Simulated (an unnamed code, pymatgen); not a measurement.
# From a powder pattern to the unit cell

A single-phase powder gives the lines below with neutrons of λ = 2.52 Å. It contains Sb and P. Its calculated density is 5.89 g/cm³.

The pattern is calculated, not measured: kinematic powder neutron diffraction, constant wavelength, bound coherent scattering lengths of natural elements, Lorentz factor 1/(sin² θ cos θ), nuclear scattering alone (pymatgen; isotropic B of 0.36 Å² (Sb) and 0.53 Å² (P)). In this Laue class inequivalent planes fall at the same angle; a line is named by one strong member, which may differ between radiations. Listed are lines of intensity 0.1 or more between 5° and 120°.

```tsv
2θ (°)	d (Å)	I
46.356	3.2013	0.2
53.860	2.7821	100.0
79.158	1.9776	56.8
80.158	1.9570	56.0
96.496	1.6889	0.1
97.488	1.6760	0.2
97.984	1.6697	0.1
101.827	1.6233	15.2
103.846	1.6006	45.2
```

Q: What are the crystal system, the lattice parameters and the possible space groups?

A cell with hexagonal axes accounts for every line: 1/d² = 4(h² + hk + k²)/(3a²) + l²/c². Least squares over the listed lines gives 4/(3a²) = 0.087036 and 1/c² = 0.010541 Å⁻².

| 2θ (°) | 1/d² obs | hkl | 1/d² calc |
| --- | --- | --- | --- |
| 46.356 | 0.09758 | 101 | 0.09758 |
| 53.860 | 0.12920 | 012 | 0.12920 |
| 79.158 | 0.25570 | 104 | 0.25570 |
| 80.158 | 0.26111 | 110 | 0.26111 |
| 96.496 | 0.35057 | 015 | 0.35057 |
| 97.488 | 0.35598 | 113 | 0.35598 |
| 97.984 | 0.35868 | 021 | 0.35869 |
| 101.827 | 0.37949 | 006 | 0.37949 |
| 103.846 | 0.39031 | 202 | 0.39031 |

Cell: a = 3.9140 Å, c = 9.7398 Å; volume 129.2 Å³.

All indices obey -h+k+l=3n, so the lattice is rhombohedrally centred (R). The space group sets no further condition on zones or rows. Absences alone leave R3, R-3, R32, R3m and R-3m; intensities must choose among them.

The cell's mass is ρV/1.6605 = 458 u, which 3 × SbP (152.73 u each) matches.

The pattern was computed from this structure, SbP, R-3m (no. 166):

| site | atom | x | y | z |
| --- | --- | --- | --- | --- |
| 3b | Sb | 2/3 | 1/3 | 5/6 |
| 3a | P | 0 | 0 | 0 |

A made-up structure: cell and coordinates come from a PBEsol relaxation of a made-up starting structure.

Run times and hardware (SbP), all on 4 threads of Arm Neoverse V1, shared host:

| program | run | level | atoms | k-mesh | cutoff | wall time |
| --- | --- | --- | --- | --- | --- | --- |
| pymatgen | neutron powder pattern | – | – | – | – | 1.4 s |
| unnamed code | cell relaxation | PBEsol | 2 | 8×8×8 | 420 eV | 4.4 s |

[Logs are printed without paths, hosts, clocks, repeated set-up lines and the standing remarks that a program may print on its own settings, such as how far it seeks lower states.]

[A formula made up here can match a known compound.]
